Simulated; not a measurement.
# From PBE to G0W0: MoSi2N4/MoSi2N4 (MoSi2N4 type bilayer), part 2 of 3

Aim: the quasiparticle gap of MoSi2N4/MoSi2N4 (MoSi2N4 type bilayer), starting from PBE.

PBE, then G0W0 on it, plane waves, PAW. Known limits of the many-body steps: finite bands, screening cutoff and k mesh; no spin-orbit coupling in G0W0; screening cutoff under 40 eV in some runs.

So far: The structure; Relaxing the structure.

## 3. Bands along the symmetry lines

Levels along a band path and on the mesh show where this functional puts the band edges.

This step: DFT, PBE, plane waves, PAW; PAW set soft_1.

The cell differs from the one that the last finished run ended in (c 61.400 → 56.700 Å).

Contents of input.yaml:

```yaml
crystal:
  lattice:
    - [2.8944902083, 0.0, 0.0]
    - [-1.4472451041, 2.5067020514, 0.0]
    - [0.0, 0.0, 56.7]
  atoms:
    - { symbol: Mo, position: [0.0, 0.0, 0.4137932901] }
    - { symbol: "N", position: [0.3333333333, 0.6666666667, 0.4357039036] }
    - { symbol: "N", position: [0.3333333333, 0.6666666667, 0.3918716826] }
    - { symbol: Si, position: [0.3333333333, 0.6666666667, 0.4663730812] }
    - { symbol: Si, position: [0.3333333333, 0.6666666667, 0.3611838387] }
    - { symbol: "N", position: [0.6666666667, 0.3333333333, 0.4752382644] }
    - { symbol: "N", position: [0.6666666667, 0.3333333333, 0.3521819916] }
    - { symbol: Mo, position: [0.0, 0.0, 0.5862067099] }
    - { symbol: "N", position: [0.6666666667, 0.3333333333, 0.6081283174] }
    - { symbol: "N", position: [0.6666666667, 0.3333333333, 0.5642960964] }
    - { symbol: Si, position: [0.6666666667, 0.3333333333, 0.6388161613] }
    - { symbol: Si, position: [0.6666666667, 0.3333333333, 0.5336269188] }
    - { symbol: "N", position: [0.3333333333, 0.6666666667, 0.6478180084] }
    - { symbol: "N", position: [0.3333333333, 0.6666666667, 0.5247617356] }
  periodic: [true, true, false]
kpoints:
  mp_grid: { grid: [9, 9, 1] }
  band_path:
    path:
      - [0, 0, 0]
      - [0.5, 0, 0]
      - [0.3333333333333, 0.3333333333333, 0]
      - [0, 0, 0]
    npoints: 10
hamiltonian:
  xc: pbe
  pseudopotentials: { kind: paw, paw: { folder: soft_1 } }
scf:
  occupations: { method: fermi_dirac, width: 0.02 }
  n_extra_bands: 8
output:
  eigenvalues: true
  forces: true
  stress: true
  write_density: true
  write_potential: true
  elf: true
  volumetric_format: npy
```

On the command line:

```sh
> dft run input.yaml --threads 8 --pin off --max-ram 17510MiB --backend cpu --events-out ev --progress --plain --runs-dir out
```

Numbers of over 12 decimals in the logs are rounded to 6 here.

Log:

```text
[...]
Crystal: 14 atoms, lattice volume = 411.394 Å³
Basis set: ecut = 420 eV, 8049 PW (Γ), exchange–correlation on 40×40×768 points (8 copies of the dense FFT grid, shifted against one another)
Bands: 50, of which v1, the nominal top of the filled ones, is band 42 counted from 1 (41 counted from 0)
Symmetry: 12 space group operations
[...]
k-points: 12 of 81
[...]
SCF iter   1: F=—  HF=-15559.622330 eV  |F-HF|=—  |Δ(HF+E_count)|=         —  Δρ=1.23e-1  dr2=7.30e1  ethr=3.10e-3  ⟨swp⟩=14.2  Hψ=4723  notcnv=0
[...]
SCF iter  12: F=-15540.176013 eV  HF=-15540.176013 eV  |F-HF|=6.70e-9  |Δ(HF+E_count)|=   1.95e-8  Δρ=3.37e-6  dr2=3.14e-8  ethr=1.19e-10  ⟨swp⟩=32.3  Hψ=8626  notcnv=0
SCF 1 converged in 12 iterations: F = -15540.176013 eV  dr2 = 3.14e-8
[...]
NSCF: frozen V_eff on 31 k-points
WARN: The output density's exchange-correlation potential varies sharply where the density is thin. Do not read a vacuum level from v_tot or v_xc, or from such a field of the output density. On a cell that repeats whose density bears no net charge and no dipole along the vacuum's axis use v_es (v_loc + v_h of the components); under efield.dipole_correction with no amplitude use v_es + v_field, which holds any externa [...]
SCF converged after 12 iterations
Free energy (F): -15540.176013 eV
[...]
Internal energy: -15540.176013 eV  (E = F + TS)
E sigma→0 (E₀):  -15540.176013 eV
Fermi energy:    -4.466833 eV
[...]
--- Forces (eV/Å), atoms counted from 1 ---
  atom   1  Mo     0.00000000     0.00000000    -0.01985490
  atom   2  N      0.00000000     0.00000000     0.00767744
  atom   3  N      0.00000000     0.00000000    -0.01873878
  atom   4  Si     0.00000000     0.00000000     0.01727557
  atom   5  Si     0.00000000     0.00000000    -0.12970929
  atom   6  N      0.00000000    -0.00000000     0.01265795
  atom   7  N      0.00000000    -0.00000000    -0.06787196
  atom   8  Mo    -0.00000000    -0.00000000     0.01985490
  atom   9  N      0.00000000    -0.00000000     0.01873878
  atom  10  N     -0.00000000    -0.00000000    -0.00767744
  atom  11  Si    -0.00000000    -0.00000000     0.12970929
  atom  12  Si     0.00000000    -0.00000000    -0.01727557
  atom  13  N     -0.00000000     0.00000000     0.06787196
  atom  14  N     -0.00000000     0.00000000    -0.01265795
  max |Σ_I F_I| component: 8.33e-17 eV/Å
--- 2D stress c σ (N/m, compression-positive) ---
        9.102932       0.000000       0.000000
        0.000000       9.102932       0.000000
        0.000000       0.000000       0.000000
  P = ½ c Tr σ = 9.1029 N/m
--- Band table (eV; the first three rows and the last of 12) ---
  k-point 0: bands = [... 38 lower, -7.9052, -7.3427, -5.4098, -5.3034, -2.5616, -2.5616, -2.5607, -2.5607, ... 4 higher]
  k-point 1: bands = [... 38 lower, -7.6016, -7.2954, -5.6433, -5.5979, -2.7530, -2.6793, -2.6021, -2.6019, ... 4 higher]
  k-point 2: bands = [... 38 lower, -7.7464, -7.4078, -6.3456, -6.3283, -2.6755, -2.6541, -2.6526, -2.5838, ... 4 higher]
  k-point 11: bands = [... 38 lower, -7.6259, -7.6259, -5.7037, -5.7037, -3.6026, -3.6026, -1.2776, -1.2776, ... 4 higher]
```

Elapsed: 6.3 s, on 8 threads of Arm Neoverse V2, shared host; peak memory 1.4 GiB; 48 s of CPU time.

In the SCF lines HF is the Harris–Foulkes energy and dr2 the Hartree energy of the density residual, in eV; the loop may stop once dr2 is under the threshold and the program's other checks hold. Hψ counts applications of the Hamiltonian.

This step gave:

```
filled bands                    : 42
gap                             : 1.701 eV
valence top at                  : Γ
conduction bottom at            : K
least direct gap                : 2.101 eV
cell height                     : 56.70 Å
thickness between outer atoms   : 16.76 Å
ionisation potential (top face) : 5.303 eV
electron affinity (top face)    : 3.602 eV
```

Over mesh and path the gap is 1.701 eV, from k = Γ to k = (0.333, 0.333, 0.000). The least direct gap found is 2.101 eV, at k = (0.333, 0.333, 0.000). The program's warnings for this run: xc potential rough in thin density.

The electronic bands at the labelled points (eV, zero at the top of the highest nominally filled band):

| point | band 39 | band 40 | band 41 | band 42 | band 43 | band 44 | band 45 | band 46 |
| --- | --- | --- | --- | --- | --- | --- | --- | --- |
| Γ | -2.60 | -2.04 | -0.11 | 0.00 | 2.74 | 2.74 | 2.74 | 2.74 |
| halfway | -2.46 | -2.11 | -1.19 | -1.16 | 2.66 | 2.66 | 2.67 | 2.76 |
| M | -2.04 | -1.95 | -1.10 | -1.09 | 2.35 | 2.39 | 2.81 | 2.88 |
| halfway | -2.19 | -2.13 | -0.81 | -0.79 | 2.39 | 2.39 | 3.60 | 3.62 |
| K | -2.32 | -2.32 | -0.40 | -0.40 | 1.70 | 1.70 | 4.03 | 4.03 |
| halfway | -2.42 | -2.27 | -1.36 | -1.36 | 2.65 | 2.71 | 2.90 | 2.91 |
| Γ | -2.60 | -2.04 | -0.11 | 0.00 | 2.74 | 2.74 | 2.74 | 2.74 |

ELF in the ca plane at fractional y = 0.333, with atoms of N and Si within 0.2 Å of it. It is the smooth field of the valence electrons, not physical close to the nuclei.

Values, 5 rows by 16 columns, each cell a mean:
```
0.00 0.00 0.00 0.00 0.00 0.04 0.46 0.78 0.68 0.14 0.21 0.26 0.21 0.18 0.74 0.73
0.00 0.00 0.00 0.00 0.00 0.10 0.64 0.59 0.58 0.09 0.14 0.45 0.09 0.19 0.48 0.73
0.00 0.00 0.00 0.00 0.00 0.04 0.46 0.78 0.68 0.14 0.21 0.26 0.21 0.18 0.74 0.73
0.00 0.00 0.00 0.00 0.00 0.00 0.08 0.39 0.40 0.43 0.47 0.29 0.55 0.36 0.46 0.29
0.00 0.00 0.00 0.00 0.00 0.00 0.08 0.38 0.40 0.43 0.47 0.29 0.55 0.36 0.45 0.29
```
Columns run along c (16.0 Å, from fractional 0.22 to 0.50 of the cell), rows up along a (2.9 Å). Atoms in or near the plane, at fractional coordinates: N at (0.48, 0.67), N at (0.35, 0.67).

Valence density in the ca plane at fractional y = 0.333, with atoms of N and Si within 0.2 Å of it. It is the smooth field of the valence electrons, not physical close to the nuclei.

Ten even steps from '0' (0.0 e/Å³) to '9' (3.5 e/Å³), each cell a mean:
```
00001233100000111012331111232110111000000000
00001588300000000125873112687310000000000000
00001699410000000137994112799420000000000000
00001477300000000124763112576310000000000000
00001232100000111011221111222100111000000000
11000110000001111000001221100000111000000000
21000000000001111000001331000000111000000000
11000111000001111000011221110000111000000000
```
Columns run along c (16.0 Å, from fractional 0.43 to 0.72 of the cell), rows up along a (2.9 Å). Atoms in or near the plane, at fractional coordinates: N at (0.48, 0.67), N at (0.61, 0.67), N at (0.56, 0.67), Si at (0.64, 0.67), Si at (0.53, 0.67).

## 4. One-shot GW

G0W0 replaces the xc potential by a self-energy built once from the orbitals of the start. Levels are corrected in the window of bands that the input names, at points of the mesh.

This step: G0W0 on PBE, plane waves, PAW; PAW set soft_1.

input.yaml, as its differences from that of step 3:

```diff
@@ -22,10 +22,3 @@
 kpoints:
-  mp_grid: { grid: [9, 9, 1] }
-  band_path:
-    path:
-      - [0, 0, 0]
-      - [0.5, 0, 0]
-      - [0.3333333333333, 0.3333333333333, 0]
-      - [0, 0, 0]
-    npoints: 10
+  mp_grid: { grid: [6, 6, 1] }
 hamiltonian:
@@ -34,11 +27,9 @@
 scf:
-  occupations: { method: fermi_dirac, width: 0.02 }
-  n_extra_bands: 8
-output:
-  eigenvalues: true
-  forces: true
-  stress: true
-  write_density: true
-  write_potential: true
-  elf: true
-  volumetric_format: npy
+  occupations: { method: fixed }
+  convergence: { dr2_threshold: 1.0e-10 }
+gw:
+  n_empty_bands: 381
+  ecut_chi: 55.0
+  qp_bands: [v4, c4]
+  qp_kpoints: band_edges
+  screening: { model: contour_deformation }
```

Log:

```text
[...]
Crystal: 14 atoms, lattice volume = 411.394 Å³
Basis set: ecut = 420 eV, 8049 PW (Γ)
Bands: 56, of which v1, the nominal top of the filled ones, is band 42 counted from 1 (41 counted from 0)
Symmetry: 12 space group operations
[...]
k-points: 7 of 36
[...]
SCF iter   1: F=—  HF=-15559.615714 eV  |F-HF|=—  |Δ(HF+E_count)|=         —  Δρ=1.23e-1  dr2=7.30e1  ethr=3.10e-3  ⟨swp⟩=7.6  Hψ=2333  notcnv=0  defer=79
[...]
SCF iter  16: F=-15540.172451 eV  HF=-15540.172451 eV  |F-HF|=2.93e-10  |Δ(HF+E_count)|=  4.91e-11  Δρ=8.69e-8  dr2=9.84e-11  ethr=1.00e-12  ⟨swp⟩=3.9  Hψ=974  notcnv=0
SCF 1 converged in 16 iterations: F = -15540.172451 eV  dr2 = 9.84e-11
[...]
G₀W₀ screening: q 1/7
[... further progress lines ...]
SCF converged after 16 iterations
Free energy (F): -15540.172451 eV
[...]
Internal energy: -15540.172451 eV  (E = F + TS)
E sigma→0 (E₀):  -15540.172451 eV
Fermi energy:    -5.305528 eV
[...]
--- Band table (eV; the first three rows and the last of 7) ---
  k-point 0: bands = [... 38 lower, -7.9062, -7.3434, -5.4120, -5.3055, -2.5623, -2.5623, -2.5615, -2.5615, ... 10 higher]
  k-point 1: bands = [... 38 lower, -7.6549, -7.3585, -5.9790, -5.9613, -2.7462, -2.6536, -2.6378, -2.6371, ... 10 higher]
  k-point 2: bands = [... 38 lower, -7.6937, -7.3556, -6.6459, -6.5777, -2.5447, -2.5363, -2.5343, -2.4470, ... 10 higher]
  k-point 6: bands = [... 38 lower, -7.6259, -7.6259, -5.7039, -5.7039, -3.6052, -3.6051, -1.2777, -1.2777, ... 10 higher]
  ° read free of the cell's end (the report's vacuum.weakly_bound_levels)
--- G₀W₀: contour deformation, 6 samples at zero and on the imaginary axis and 2 off it, 36 q-points, 381 empty bands' worth ---
  eigenvalues of the whole cell's RPA ε∞ on this k-mesh (on a slab, of 1 + 4πα/V) = 1.2713, 3.8644, 3.8644; static W/v taken at q = 0 is 0.357826
  gw.qp_kpoints: band_edges: 6 of 7 stored k-points solved, in 1 pass; an edge of the gap read off the rows below is read off those points alone
    valence top: of the k-points left out ik 4 came nearest to being solved in a further pass, in band 42 (counted from 1, as in the quasiparticle table): it holds the edge there only if its correction is more favourable than any solved in that band by at least 1.317 eV; those differ by 0.251 eV
    conduction bottom: of the k-points left out ik 4 came nearest to being solved in a further pass, in band 43 (counted from 1, as in the quasiparticle table): it holds the edge there only if its correction is more favourable than any solved in that band by at least 0.700 eV; those differ by 0.321 eV
    ik  band        ε_KS         Σx   Σc(E_QP)       V_xc       Z   E_QP_lin       E_QP  E_QP is
     0    39     -7.9062   -21.2111     3.7037   -17.3320  0.7581    -8.0822    -8.0816  root
     0    40     -7.3434   -21.5771     3.6746   -17.7988  0.7641    -7.4473    -7.4470  root
     0    41     -5.4120   -21.0086     1.4012   -19.9235  0.7610    -5.0972    -5.0960  root
     0    42     -5.3055   -21.1571     1.4785   -20.0107  0.7622    -4.9747    -4.9734  root
     0    43     -2.5623   -15.2273    -3.8147   -20.2060  0.7533    -1.3630    -1.3982  root
     0    44     -2.5623   -15.2273    -3.8147   -20.2060  0.7533    -1.3630    -1.3982  root
     0    45     -2.5615   -15.2318    -3.8144   -20.2105  0.7532    -1.3620    -1.3972  root
     0    46     -2.5615   -15.2318    -3.8144   -20.2105  0.7532    -1.3620    -1.3972  root
     1    39     -7.6549   -21.6177     3.6814   -17.8994  0.7579    -7.6919    -7.6919  root
     1    40     -7.3585   -21.7358     3.6859   -17.9852  0.7619    -7.4232    -7.4231  root
     1    41     -5.9790   -20.9201     1.7019   -19.4748  0.7562    -5.7234    -5.7224  root
     1    42     -5.9613   -20.9229     1.7139   -19.4653  0.7568    -5.7060    -5.7050  root
     1    43     -2.7462   -14.6914    -3.8065   -19.5692  0.7627    -1.6481    -1.6749  root
     1    44     -2.6536   -14.8980    -3.7932   -19.7931  0.7600    -1.5216    -1.5517  root
     1    45     -2.6378   -15.4730    -3.8956   -20.5265  0.7538    -1.4457    -1.4800  root
     1    46     -2.6371   -15.4744    -3.8956   -20.5281  0.7538    -1.4446    -1.4790  root
     2    39     -7.6937   -21.1927     3.6746   -17.3142  0.7571    -7.8984    -7.8975  root
     2    40     -7.3556   -21.5169     3.6574   -17.7049  0.7614    -7.5105    -7.5101  root
     2    41     -6.6459   -20.2532     1.8615   -18.5257  0.7543    -6.5123    -6.5120  root
     2    42     -6.5777   -20.4662     1.9694   -18.6315  0.7555    -6.4433    -6.4430  root
     2    43     -2.5447   -14.1028    -4.0981   -19.2516  0.7632    -1.4665    -1.4941  root
     2    44     -2.5363   -16.2952    -4.3443   -21.8138  0.7501    -1.3240    -1.3619  root
     2    45     -2.5343   -16.3009    -4.3446   -21.8204  0.7500    -1.3213    -1.3593  root
     2    46     -2.4470   -14.6280    -4.0912   -19.8128  0.7579    -1.3207    -1.3534  root
     3    39     -7.3436   -21.7540     3.4525   -18.4785  0.7518    -7.1672    -7.1667  root
     3    40     -7.2510   -21.5142     3.7475   -17.5533  0.7623    -7.4652    -7.4644  root
     3    41     -6.4096   -20.0462     1.7944   -18.3665  0.7624    -6.2950    -6.2947  root
     3    42     -6.3939   -20.1505     1.8281   -18.4416  0.7620    -6.2750    -6.2747  root
     3    43     -2.9514    -8.8265    -4.1875   -13.8567  0.7990    -2.0956    -2.1087  root
     3    44     -2.9114    -8.6461    -4.1977   -13.6976  0.7989    -2.0440    -2.0578  root
     3    45     -2.4927   -10.0430    -4.2621   -15.2581  0.7862    -1.5193    -1.5397  root
     3    46     -2.4245    -9.5515    -4.2904   -14.7975  0.7891    -1.4484    -1.4689  root
     5    39     -7.5948   -21.4257     3.7265   -17.4737  0.7573    -7.8213    -7.8203  root
     5    40     -7.4531   -21.5858     3.7604   -17.6198  0.7602    -7.6594    -7.6586  root
     5    41     -6.3353   -20.8242     1.7319   -19.3438  0.7570    -6.0849    -6.0839  root
     5    42     -6.3001   -20.9507     1.8029   -19.4017  0.7574    -6.0472    -6.0462  root
     5    43     -2.8034   -16.8438    -3.8493   -21.8279  0.7508    -1.6355    -1.6687  root
     5    44     -2.7865   -16.9425    -3.8481   -21.9333  0.7500    -1.6098    -1.6439  root
     5    45     -1.6819   -15.3845    -4.8583   -21.3861  0.7433    -0.4946    -0.5386  root
     5    46     -1.6588   -16.4292    -4.9074   -22.5106  0.7353    -0.4353    -0.4850  root
     6    39     -7.6259   -21.0315     3.4811   -17.2228  0.7596    -7.9558    -7.9535  root
     6    40     -7.6259   -21.0315     3.4811   -17.2228  0.7596    -7.9558    -7.9535  root
     6    41     -5.7039   -20.8977     1.2808   -19.9869  0.7621    -5.3355    -5.3339  root
     6    42     -5.7039   -20.8977     1.2808   -19.9869  0.7621    -5.3355    -5.3339  root
     6    43     -3.6052   -17.2246    -3.2443   -21.5584  0.7567    -2.4911    -2.5158  root
     6    44     -3.6052   -17.2246    -3.2443   -21.5584  0.7567    -2.4911    -2.5158  root
     6    45     -1.2777   -16.0987    -5.0593   -22.2987  0.7315    -0.0848    -0.1369  root
     6    46     -1.2777   -16.0987    -5.0593   -22.2987  0.7315    -0.0848    -0.1369  root
```

Elapsed: 1.8 min, on 8 threads; peak memory 4.6 GiB.

Numbers from this step:

```
bands summed                                    : 423
plane waves in the screening matrix             : 375
q-points in the mesh                            : 36
G0W0 gap over the corrected points              : 2.458 eV
k of the valence top                            : 0, 0, 0
k of the conduction bottom                      : 0.3333, 0.3333, 0
starting gap on the mesh                        : 1.700 eV
Z at the valence top                            : 0.7622
Z at the conduction bottom                      : 0.7567
least direct G0W0 gap over the corrected points : 2.818 eV
```

Over 6 of 7 irreducible mesh points the G0W0 gap is 2.458 eV, from k = Γ to k = (0.333, 0.333, 0.000). The PBE gap of this run on the mesh is 1.700 eV. The two states that bound the G0W0 gap lie that far apart at the start, so the correction of the gap is 2.458 − 1.700 = +0.758 eV. The start of this run differs from the step before in mesh (9×9×1 and 6×6×1).

Labels follow the order of the start: v1 is the top filled band, c1 the lowest empty one; levels that stay degenerate share a row, the window can cut a multiplet, doubted levels are not marked in this list, bands outside the window were not corrected, and the list may be a part of the corrected levels. Levels before and after the correction, in eV, zero at the valence-band top of each column:

|  | conduction bottom | valence top |
| --- | --- | --- |
| Kohn-Sham | 1.70 | 0.00 |
| G0W0 | 2.46 | 0.00 |

|  | level | occupation | energy (eV) |
| --- | --- | --- | --- |
| Kohn-Sham | Γ v3 | 2 | -2.038 |
| Kohn-Sham | Γ v2 | 2 | -0.106 |
| Kohn-Sham | Γ v1 | 2 | 0.000 |
| Kohn-Sham | Γ c1-c3 | 0 | 2.743 |
| Kohn-Sham | (0.333 0.333 0) v3 | 2 | -2.320 |
| Kohn-Sham | (0.333 0.333 0) v2-v1 | 2 | -0.398 |
| Kohn-Sham | (0.333 0.333 0) c1-c2 | 0 | 1.700 |
| Kohn-Sham | (0.333 0.333 0) c3 | 0 | 4.028 |
| G0W0 | Γ v3 | 2 | -2.474 |
| G0W0 | Γ v2 | 2 | -0.123 |
| G0W0 | Γ v1 | 2 | 0.000 |
| G0W0 | Γ c1-c3 | 0 | 3.575 |
| G0W0 | (0.333 0.333 0) v3 | 2 | -2.980 |
| G0W0 | (0.333 0.333 0) v2-v1 | 2 | -0.360 |
| G0W0 | (0.333 0.333 0) c1-c2 | 0 | 2.458 |
| G0W0 | (0.333 0.333 0) c3 | 0 | 4.836 |

The parts of the quasiparticle energy for the two states that bound the G0W0 gap, in eV on the run's own scale (QP = start + Σx + Σc − Vxc, with Σc at the quasiparticle energy):

| edge | k | band | start | Σx | Σc | Vxc | Z | QP |
| --- | --- | --- | --- | --- | --- | --- | --- | --- |
| valence top | Γ | 42 | −5.306 | −21.157 | 1.478 | −20.011 | 0.762 | −4.973 |
| conduction bottom | (0.333, 0.333, 0.000) | 43 | −3.605 | −17.225 | −3.244 | −21.558 | 0.757 | −2.516 |

(Part 2 of 3 ends here.)

[Paths, hosts, dates, memory and timing lines, banners, echoed tables and standing remarks are left out of the program output.]

[Logs are printed without paths, hosts, clocks, repeated set-up lines and the standing remarks that a program may print on its own settings, such as how far it seeks lower states.]

[Runs of the session that timed out or met a known fault of the program may be left out.]

[Cells called generated may have been cut or substituted from an entry of the Crystallography Open Database or the Materials Project.]

[Hosts, paths, dates, database ids (printed as entryN), source tags and the programs' standing remarks are cut or masked in the printed files.]
